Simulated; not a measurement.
# The ZrSi2N4 monolayer between two gates

Aim: charge, voltage and capacitance of the ZrSi2N4 monolayer in a field-effect set-up.

Program: an electronic-structure code. Level of theory: plane-wave DFT, LDA, built-in PAW, in the first sound run; inputs show where later runs differ. Results are calculated unless marked as measured.

## Step 1: Set-up

The cell holds 7 atoms: 4 N, 2 Si and 1 Zr. Its edges and angles: a = 2.920 Å, b = 2.920 Å, c = 45.964 Å, α = 90.0°, β = 90.0°, γ = 120.0°. Vacuum lies along c.

Structure file:

```xyz
7
Lattice="2.9200 0.0000 0.0000 -1.4600 2.5288 0.0000 0.0000 0.0000 45.9642" Properties=species:S:1:pos:R:3
N     0.0000    0.0000   19.2500
Si    0.0000    1.6859   19.7194
N     0.0000    1.6859   21.4694
Zr    0.0000    0.0000   22.9821
N     0.0000    1.6859   24.4947
Si    0.0000    1.6859   26.2447
N     0.0000    0.0000   26.7142
```

## Step 2: Relaxation

The starting cell is a guess, so the in-plane lattice and the atoms are relaxed first, with the slab cut off from its images along the normal.

input.yaml

```yaml
crystal:
  lattice:
    - [2.92, 0.0, 0.0]
    - [-1.46, 2.5287941791, 0.0]
    - [0.0, 0.0, 45.9641524286]
  atoms:
    - { symbol: "N", position: [0.0, 0.0, 0.4188046332] }
    - { symbol: Si, position: [0.3333333333, 0.6666666667, 0.4290176418] }
    - { symbol: "N", position: [0.3333333333, 0.6666666667, 0.4670907903] }
    - { symbol: Zr, position: [0.0, 0.0, 0.5] }
    - { symbol: "N", position: [0.3333333333, 0.6666666667, 0.5329092097] }
    - { symbol: Si, position: [0.3333333333, 0.6666666667, 0.5709823582] }
    - { symbol: "N", position: [0.0, 0.0, 0.5811953668] }
  periodic: [true, true, false]
kpoints:
  mp_grid: { grid: [12, 12, 1] }
hamiltonian:
  xc: lda
scf:
  occupations: { method: fermi_dirac, width: 0.05 }
  convergence: { dr2_threshold: 1.0e-09 }
relax:
  f_tol: 0.004
  max_steps: 90
  cell: {}
output:
  write_potential: true
  write_density: true
  volumetric_format: npy
```

Run with:

```
$ dft run input.yaml --threads 4 --pin off --max-ram 6144MiB --backend cpu --events-out ev --progress --plain --runs-dir out
```

Numbers of over 12 decimals in the logs are rounded to 6 here.

Output:

```text
Warning: relax.cell: scf.convergence.dr2_threshold = 1e-9 eV is looser than the 2.2951074002e-10 eV advised for a relaxation that steers and ends on the stress (1e-10 eV for each atom of the cell: 7, times the square of relax.cell.stress_2d_tol = 0.05 N/m over 17.5 Å (the atoms' height at the walk's start and 5 Å past either face), 2.863e-2 GPa, over a crystal's default 0.05). What an SCF threshold leaves in a stress goes as its square root, and in the free energy as the threshold itself, and one threshold admits the most on a small cell: [figures from the program's tests cut] Set scf.convergence.dr2_threshold to 2.2951074002e-10 eV or tighter. [rest of the remark cut]
Engine: dft, x86_64-unknown-linux-gnu
Pseudopotentials: kind: paw
Pseudopotential: N, paw, valence charge 5, recommended cutoff 420 eV (normal), N.paw
Pseudopotential: Si, paw, valence charge 4, recommended cutoff 420 eV (normal), Si.paw
Pseudopotential: Zr, paw, valence charge 12, recommended cutoff 420 eV (normal), Zr.paw
Functional definition: SPW92
  exchange = slater_x
  correlation = pw_c
Crystal: 7 atoms, lattice volume = 339.403 Å³
Basis set: ecut = 420 eV, 6573 PW (Γ)
Bands: 27, of which v1, the nominal top of the filled ones, is band 20 counted from 1 (19 counted from 0)
Symmetry: 12 space group operations
Space group: P-6m2 (ITA 187), of the structure as read, at distance tolerance 7.0e-5 Å
k-points: 19 of 144 (time reversal used)
Non-local potential: N, projectors of the file, l = 0: 2, l = 1: 2, l = 2: 1
Non-local potential: Si, projectors of the file, l = 0: 2, l = 1: 2, l = 2: 2
Non-local potential: Zr, projectors of the file, l = 0: 3, l = 1: 2, l = 2: 2, l = 3: 2
PAW form: soft (Blöchl's): semilocal exchange-correlation on the pseudo side does not see the compensation charge
PAW frozen core: N, regenerated for the run's functional, and the local potential with it (the file was generated under x = pbe(κ = 0.804, μ = 0.219515), c = pbe(β = 0.066725))
PAW frozen core: Si, regenerated for the run's functional, and the local potential with it (the file was generated under x = pbe(κ = 0.804, μ = 0.219515), c = pbe(β = 0.066725))
PAW frozen core: Zr, regenerated for the run's functional, and the local potential with it (the file was generated under x = pbe(κ = 0.804, μ = 0.219515), c = pbe(β = 0.066725))
PAW one-centre angular grid: N, 110 points (default); XC on 64 Gauss nodes
PAW one-centre angular grid: Si, 110 points (default); XC on 64 Gauss nodes
PAW one-centre angular grid: Zr, 590 points (default); XC on 64 Gauss nodes
Initial density: superposition of atomic densities (neutral atoms: chi_scale 0, normalization atom), corrected by the library's trained network
Initial wavefunctions: pseudopotential atomic-orbital guess
Functional: x = slater, c = lda
SCF iter   1: F=—  HF=-6796.757182 eV  |F-HF|=—  |Δ(HF+E_count)|=         —  Δρ=5.48e-3  dr2=9.39e-2  ethr=1.77e-3  ⟨swp⟩=13.2  Hψ=4533  notcnv=0  defer=7
preconditioner: auto → LDOS  [metal: Δε(μ)=0.069 eV  Ē_g=11.191 eV  σ=0.050 eV  W_gap=0.32  n_scr=26 (ndim 8)  ℏωp=11.4 eV  f_vac=0.759  D(μ)=0.93/eV (n_scr^D=10)  β→1.0]
SCF iter   2: F=—  HF=-6796.774328 eV  |F-HF|=—  |Δ(HF+E_count)|=   1.71e-2  Δρ=6.11e-3  dr2=1.69e-1  ethr=2.35e-4  ⟨swp⟩=5.3  Hψ=1636  notcnv=0  defer=32
SCF iter   3: F=—  HF=-6796.738854 eV  |F-HF|=—  |Δ(HF+E_count)|=   3.55e-2  Δρ=1.12e-3  dr2=5.68e-3  ethr=2.35e-4  ⟨swp⟩=3.7  Hψ=1078  notcnv=0  defer=32
SCF iter   4: F=—  HF=-6796.737541 eV  |F-HF|=—  |Δ(HF+E_count)|=   1.31e-3  Δρ=1.87e-4  dr2=1.09e-4  ethr=1.42e-5  ⟨swp⟩=3.9  Hψ=1288  notcnv=0  defer=33
SCF iter   5: F=—  HF=-6796.737586 eV  |F-HF|=—  |Δ(HF+E_count)|=   4.51e-5  Δρ=7.76e-5  dr2=2.18e-5  ethr=2.74e-7  ⟨swp⟩=3.7  Hψ=1299  notcnv=0  defer=33
SCF iter   6: F=—  HF=-6796.737593 eV  |F-HF|=—  |Δ(HF+E_count)|=   7.02e-6  Δρ=2.47e-5  dr2=1.18e-6  ethr=5.46e-8  ⟨swp⟩=2.9  Hψ=914  notcnv=0  defer=33
SCF iter   7: F=—  HF=-6796.737651 eV  |F-HF|=—  |Δ(HF+E_count)|=   5.76e-5  Δρ=4.62e-6  dr2=4.33e-8  ethr=2.95e-9  ⟨swp⟩=3.4  Hψ=1213  notcnv=0  defer=33
SCF iter   8: F=—  HF=-6796.737651 eV  |F-HF|=—  |Δ(HF+E_count)|=   2.25e-7  Δρ=1.04e-6  dr2=2.23e-9  ethr=1.08e-10  ⟨swp⟩=3.6  Hψ=1259  notcnv=0  defer=33
SCF iter   9: F=-6796.737651 eV  HF=-6796.737651 eV  |F-HF|=8.89e-10  |Δ(HF+E_count)|=   1.04e-8  Δρ=2.28e-7  dr2=1.54e-10  ethr=2.50e-12  ⟨swp⟩=13.1  Hψ=4541  notcnv=0
SCF 1 converged in 9 iterations: F = -6796.737651 eV  dr2 = 1.54e-10
  greatest PAW one-centre occupation: 0.997 electrons in one spin orbital (limit 2), on the Zr atom at site 3 (counted from 0), in its partial waves of l = 0
relax step   1: F+E_penalty+E_count = -6796.73765096 eV  Δ(F+E_penalty+E_count) = +0.000e0 eV  max|allowed force component| = 3.474e0 eV/Å  Δτ_max = 0.0000 Å  P = +10.290 N/m  Ω = 339.403 Å³  fix = [c, alpha, beta]  reactions: c +0.000 N/m  (9 SCF iters, accepted)
Crystal: 7 atoms, lattice volume = 345.184 Å³
Basis set: ecut = 420 eV, 6633 PW (Γ)
Initial density: handed on by an earlier stage of this run
Initial wavefunctions: those handed on with the density
SCF iter   1: F=—  HF=-6798.302854 eV  |F-HF|=—  |Δ(HF+E_count)|=         —  Δρ=1.72e-2  dr2=1.34e0  ethr=3.10e-3  ⟨swp⟩=15.4  Hψ=3861  notcnv=0  defer=4
preconditioner: auto → Resta (q_TF=auto, 1.905 Å⁻¹)  ε∞=1.9  [insulator: Δε(μ)=0.815 eV  Ē_g=11.673 eV  σ=0.050 eV  W_gap=1.00  n_scr=26 (ndim 8)  ℏωp=11.3 eV  f_vac=0.771  D(μ)=0.00/eV (n_scr^D=0)  ε∞_Penn≈1.9  vacuum switching on, ρ_ref=9.9e-3 e/Å³]
SCF iter   2: F=—  HF=-6798.029527 eV  |F-HF|=—  |Δ(HF+E_count)|=   2.73e-1  Δρ=7.14e-3  dr2=3.73e-1  ethr=3.10e-3  ⟨swp⟩=5.1  Hψ=1243  notcnv=0  defer=29
SCF iter   3: F=—  HF=-6797.971053 eV  |F-HF|=—  |Δ(HF+E_count)|=   5.85e-2  Δρ=4.92e-3  dr2=7.40e-2  ethr=9.34e-4  ⟨swp⟩=5.6  Hψ=1425  notcnv=0  defer=24
SCF iter   4: F=—  HF=-6797.960595 eV  |F-HF|=—  |Δ(HF+E_count)|=   1.05e-2  Δρ=2.79e-3  dr2=1.96e-2  ethr=1.85e-4  ⟨swp⟩=3.9  Hψ=1210  notcnv=0  defer=24
SCF iter   5: F=—  HF=-6797.956298 eV  |F-HF|=—  |Δ(HF+E_count)|=   4.30e-3  Δρ=7.44e-4  dr2=1.15e-3  ethr=4.89e-5  ⟨swp⟩=3.0  Hψ=1042  notcnv=0  defer=24
SCF iter   6: F=—  HF=-6797.956181 eV  |F-HF|=—  |Δ(HF+E_count)|=   1.17e-4  Δρ=2.29e-4  dr2=1.21e-4  ethr=2.87e-6  ⟨swp⟩=3.7  Hψ=1202  notcnv=0  defer=24
SCF iter   7: F=—  HF=-6797.956184 eV  |F-HF|=—  |Δ(HF+E_count)|=   2.19e-6  Δρ=4.56e-5  dr2=5.48e-6  ethr=3.04e-7  ⟨swp⟩=3.1  Hψ=1020  notcnv=0  defer=24
SCF iter   8: F=—  HF=-6797.956192 eV  |F-HF|=—  |Δ(HF+E_count)|=   8.56e-6  Δρ=1.03e-5  dr2=6.08e-7  ethr=1.37e-8  ⟨swp⟩=3.6  Hψ=1127  notcnv=0  defer=24
[...]
SCF 3 converged in 10 iterations: F = -6798.136433 eV  dr2 = 3.96e-10
relax step   3: F+E_penalty+E_count = -6798.13643295 eV  Δ(F+E_penalty+E_count) = -1.802e-1 eV  max|allowed force component| = 9.401e-1 eV/Å  Δτ_max = 0.1418 Å  P = +2.402 N/m  Ω = 357.829 Å³  energy of the carried Pulay correction = -1.521e-2 eV  fix = [c, alpha, beta]  reactions: c +0.000 N/m  (10 SCF iters, accepted)
[...]
relax step   4: F+E_penalty+E_count = -6798.15527433 eV  Δ(F+E_penalty+E_count) = -1.884e-2 eV  max|allowed force component| = 2.396e-1 eV/Å  Δτ_max = 0.0216 Å  P = -0.122 N/m  Ω = 359.396 Å³  energy of the carried Pulay correction = -1.647e-2 eV  fix = [c, alpha, beta]  reactions: c +0.000 N/m  (9 SCF iters, accepted)
[...]
relax step   5: F+E_penalty+E_count = -6798.15719481 eV  Δ(F+E_penalty+E_count) = -1.920e-3 eV  max|allowed force component| = 2.841e-2 eV/Å  Δτ_max = 0.0061 Å  P = +0.026 N/m  Ω = 359.100 Å³  energy of the carried Pulay correction = -1.623e-2 eV  fix = [c, alpha, beta]  reactions: c +0.000 N/m  (8 SCF iters, accepted)
[...]
relax step   6: F+E_penalty+E_count = -6798.15721425 eV  Δ(F+E_penalty+E_count) = -1.944e-5 eV  max|allowed force component| = 8.155e-4 eV/Å  Δτ_max = 0.0010 Å  P = +0.006 N/m  Ω = 359.116 Å³  energy of the carried Pulay correction = -1.624e-2 eV  fix = [c, alpha, beta]  reactions: c +0.000 N/m  (7 SCF iters, accepted)
[...]
relax step   7: F+E_penalty+E_count = -6798.18010910 eV  Δ(F+E_penalty+E_count) = -2.289e-2 eV  max|allowed force component| = 2.190e-3 eV/Å  Δτ_max = 0.0000 Å  P = +0.531 N/m  Ω = 359.116 Å³  fix = [c, alpha, beta]  reactions: c +0.000 N/m  stress off target by 5.31e-1 N/m on what of the cell is left free  SCF on the basis re-selected at this cell (its energy is not comparable with the rows above)  (7 SCF iters)
[...]
relax step   8: F+E_penalty+E_count = -6798.17982168 eV  Δ(F+E_penalty+E_count) = +2.874e-4 eV  max|allowed force component| = 7.005e-4 eV/Å  Δτ_max = 0.0017 Å  P = +0.025 N/m  Ω = 359.749 Å³  energy of the carried Pulay correction = -5.262e-4 eV  fix = [c, alpha, beta]  reactions: c +0.000 N/m  (7 SCF iters, accepted)
iter 1 solved again at ethr=5.15e-7 eV; its pass at ethr=3.10e-3 eV (dr2=2.06e-4 eV) is discarded
SCF iter   1: F=—  HF=-6798.180265 eV  |F-HF|=—  |Δ(HF+E_count)|=         —  Δρ=5.89e-6  dr2=1.89e-8  ethr=5.15e-7  ⟨swp⟩=5.8  Hψ=7076  notcnv=0
eigensolver tolerance schedule: the retry pair's looser diagonalisation over-reported the residual by 10925.14 of it (diagonalisation noise at an unbounded share of the residual, at the tolerance the schedule requests for it); recorded, not acted on — ethr = c·dr2/N_el stays at c = 1.0e-1
preconditioner: auto → Resta (q_TF=auto, 1.892 Å⁻¹)  ε∞=1.9  [insulator: Δε(μ)=1.191 eV  Ē_g=11.679 eV  σ=0.050 eV  W_gap=1.00  n_scr=26 (ndim 8)  ℏωp=11.1 eV  f_vac=0.771  D(μ)=0.00/eV (n_scr^D=0)  ε∞_Penn≈1.9  vacuum switching on, ρ_ref=9.9e-3 e/Å³]
SCF iter   2: F=—  HF=-6798.180332 eV  |F-HF|=—  |Δ(HF+E_count)|=   6.70e-5  Δρ=3.17e-6  dr2=1.20e-8  ethr=4.71e-11  ⟨swp⟩=6.8  Hψ=2318  notcnv=0
SCF iter   3: F=—  HF=-6798.180335 eV  |F-HF|=—  |Δ(HF+E_count)|=   2.47e-6  Δρ=1.57e-6  dr2=6.95e-9  ethr=2.99e-11  ⟨swp⟩=2.8  Hψ=924  notcnv=0
SCF iter   4: F=-6798.180336 eV  HF=-6798.180336 eV  |F-HF|=2.72e-7  |Δ(HF+E_count)|=   1.09e-6  Δρ=4.61e-7  dr2=3.90e-10  ethr=2.50e-12  ⟨swp⟩=18.0  Hψ=5540  notcnv=0
SCF 9 converged in 4 iterations: F = -6798.180336 eV  dr2 = 3.90e-10
relax step   9: F+E_penalty+E_count = -6798.18033612 eV  Δ(F+E_penalty+E_count) = -5.144e-4 eV  max|allowed force component| = 6.865e-4 eV/Å  Δτ_max = 0.0000 Å  P = +0.030 N/m  Ω = 359.749 Å³  fix = [c, alpha, beta]  reactions: c +0.000 N/m  stress off target by 3.00e-2 N/m on what of the cell is left free  SCF on the basis re-selected at this cell (its energy is not comparable with the rows above)  (4 SCF iters)
basis re-selected at this cell: Δ(F+E_penalty+E_count) = -5.144e-4 eV, ΔP = +0.005 N/m vs the last step (what re-selecting the basis moved, of the pressure what is left beyond the Pulay correction that the steps carried, after the strain that the cell walked since its last selection, with what the two solves' SCF thresholds leave and, on support functions, any second-order correction that the steps lacked; it is no m [...]
WARN: The output density's exchange-correlation potential varies sharply where the density is thin. Do not read a vacuum level from v_tot or v_xc, or from such a field of the output density. On a cell that repeats whose density bears no net charge and no dipole along the vacuum's axis use v_es (v_loc + v_h of the components); under efield.dipole_correction with no amplitude use v_es + v_field, which holds any externa [...]
SCF converged after 4 iterations
Free energy (F): -6798.180336 eV
Harris-Foulkes:  -6798.180336 eV  (|F-HF|=2.72e-7)
Internal energy: -6798.180335 eV  (E = F + TS)
E sigma→0 (E₀):  -6798.180335 eV
Entropy (-TS):   -0.000001 eV (-0.000 meV/atom)
Fermi energy:    -5.851968 eV
--- Per-component energies (eV) ---
  E_band       = -714.400771
  E_kinetic    = 961.795101
  E_local      = -164853.437770  (includes V_loc(G=0)·N_el)
  E_nonlocal   = 318.657381
  E_hartree    = 81813.334874
  E_xc         = -514.537747
  E_vxc        = -597.710821  (∫ρ·V_xc dr)
  E_paw        = -4294.571142  (= ΣΔE_a)
  E_vpaw       = -170.378799  (= ΣTr[D̂ρ^β])
  E_aug_tail   = 0.000412  (compensation charges beyond the density's cutoff)
  E_ewald      = 79769.719318
  E_core_change = 0.859239  (= ΣΔE_core)
  E_smearing   = -0.000001  (= −TS)
  E_closure    = -0.000000  (closes the sum)
  Σ components = -6798.180336   (vs F -6798.180336, Δ=0.00e0)
--- Forces (eV/Å), atoms counted from 1 ---
  atom   1  N      0.00000000    -0.00000000    -0.00008975
  atom   2  Si    -0.00000000     0.00000000    -0.00017450
  atom   3  N      0.00000000    -0.00000000     0.00068646
  atom   4  Zr     0.00000000    -0.00000000     0.00000000
  atom   5  N      0.00000000    -0.00000000    -0.00068646
  atom   6  Si    -0.00000000     0.00000000     0.00017450
  atom   7  N      0.00000000    -0.00000000     0.00008975
  max |Σ_I F_I| component: 1.48e-16 eV/Å
--- 2D stress c σ (N/m, compression-positive) ---
        0.030024       0.000000       0.000000
       -0.000000       0.030024       0.000000
        0.000000       0.000000       0.000000
  P = ½ c Tr σ = 0.0300 N/m
--- Band table (eV; the first three rows and the last of 19) ---
  k-point 0: bands = [... 16 lower, -8.7359, -7.5326, -7.5149, -7.5149, -4.2912, -2.2324, -2.0320, -1.4475, ... 3 higher]
  k-point 1: bands = [... 16 lower, -8.6119, -7.7253, -7.6287, -7.3336, -4.2888, -2.2884, -2.0280, -1.4018, ... 3 higher]
  k-point 2: bands = [... 16 lower, -8.2745, -7.9280, -7.9176, -7.3505, -4.6300, -2.1929, -1.7606, -1.2570, ... 3 higher]
  k-point 18: bands = [... 16 lower, -9.2495, -8.9297, -7.1829, -6.3799, -4.6016, -1.7376, -1.0782, 0.1850, ... 3 higher]
  the weakly bound empty levels are not read free of the cell's end (no_gap_told)
--- Relaxed structure (7 steps of the walk, 7 accepted, 2 SCFs on fresh bases) ---
  F+E_penalty+E_count = -6798.18033612 eV   max|allowed force component| = 6.865e-4 eV/Å   (the final SCF, on the basis selected at the relaxed cell)
  cell:  # Å, volume = 359.7487 Å³
    - [3.006247, 0.0, 0.0]
    - [-1.503124, 2.603486, 0.0]
    - [0.0, 0.0, 45.9641524286]
  atoms:
    - { symbol: N, position: [1.057355261855499e-17, -5.1357255561990634e-17, 0.425211] }
    - { symbol: Si, position: [0.333333, 0.666667, 0.435265] }
    - { symbol: N, position: [0.333333, 0.666667, 0.472784] }
    - { symbol: Zr, position: [1.057355261855499e-17, -5.1357255561990634e-17, 0.5] }
    - { symbol: N, position: [0.333333, 0.666667, 0.527216] }
    - { symbol: Si, position: [0.333333, 0.666667, 0.564735] }
    - { symbol: N, position: [1.057355261855499e-17, -5.1357255561990634e-17, 0.574789] }
```

Run time: 39 s. Hardware: 4 threads of Intel Xeon Platinum 8488C (Sapphire Rapids), shared host; peak memory 0.75 GiB.

The steps of the relaxation:

```
step  energy less that of the first step (eV)  largest force component (eV/Å)  volume (Å³)
   1                                   0.0000                          3.4737       339.40
   2                                  -1.2186                          0.8222       345.18
   3                                  -1.3988                          0.9401       357.83
   4                                  -1.4176                          0.2396       359.40
   5                                  -1.4195                          0.0284       359.10
   6                                  -1.4196                          0.0008       359.12
  7*                                  -1.4425                          0.0022       359.12
   8                                  -1.4422                          0.0007       359.75
  9*                                  -1.4427                          0.0007       359.75
```

Relaxation steps marked * repeat the geometry before them on a plane-wave basis chosen anew for their cell, so energy and pressure can jump there.

Forces are held to the 12 operations that the run works with; a distortion that breaks them can't arise in this run.

```
cell as run  before  after  change
      a (Å)   2.920  3.006  +3.0 %
      b (Å)   2.920  3.006  +3.0 %
```

The atoms that moved most (Å, along periodic axes as changes of fractional coordinates times the final cell, across vacuum about the mean position):

```
atom     dx     dy      dz  length
  N1  0.000  0.000   0.294   0.294
  N7  0.000  0.000  -0.294   0.294
 Si6  0.000  0.000  -0.287   0.287
 Si2  0.000  0.000   0.287   0.287
  N5  0.000  0.000  -0.262   0.262
  N3  0.000  0.000   0.262   0.262
```

Final coordinates:

```cif
data_structure
_symmetry_space_group_name_H-M 'P 1'
_symmetry_Int_Tables_number 1
_cell_length_a 3.0062
_cell_length_b 3.0062
_cell_length_c 45.9642
_cell_angle_alpha 90.000
_cell_angle_beta 90.000
_cell_angle_gamma 120.000
_cell_volume 359.75
loop_
_atom_site_label
_atom_site_type_symbol
_atom_site_fract_x
_atom_site_fract_y
_atom_site_fract_z
_atom_site_occupancy
N1 N 0.00000 0.00000 0.42521 1
Si2 Si 0.33333 0.66667 0.43527 1
N3 N 0.33333 0.66667 0.47278 1
Zr4 Zr 0.00000 0.00000 0.50000 1
N5 N 0.33333 0.66667 0.52722 1
Si6 Si 0.33333 0.66667 0.56473 1
N7 N 0.00000 0.00000 0.57479 1
```

The lattice constant a goes from 2.920 to 3.006 Å.

(Continued in part 2 of 4.)

[Logs are printed without paths, hosts, clocks, repeated set-up lines and the standing remarks that a program may print on its own settings, such as how far it seeks lower states.]

[Hosts, paths, dates, database ids (printed as entryN), source tags and the programs' standing remarks are cut or masked in the printed files.]

[Maps of the electrostatic potential energy from the program leave out the sawtooth potential of an applied field or a dipole correction, so their vacuum need not be flat; planar profiles and work functions include it.]
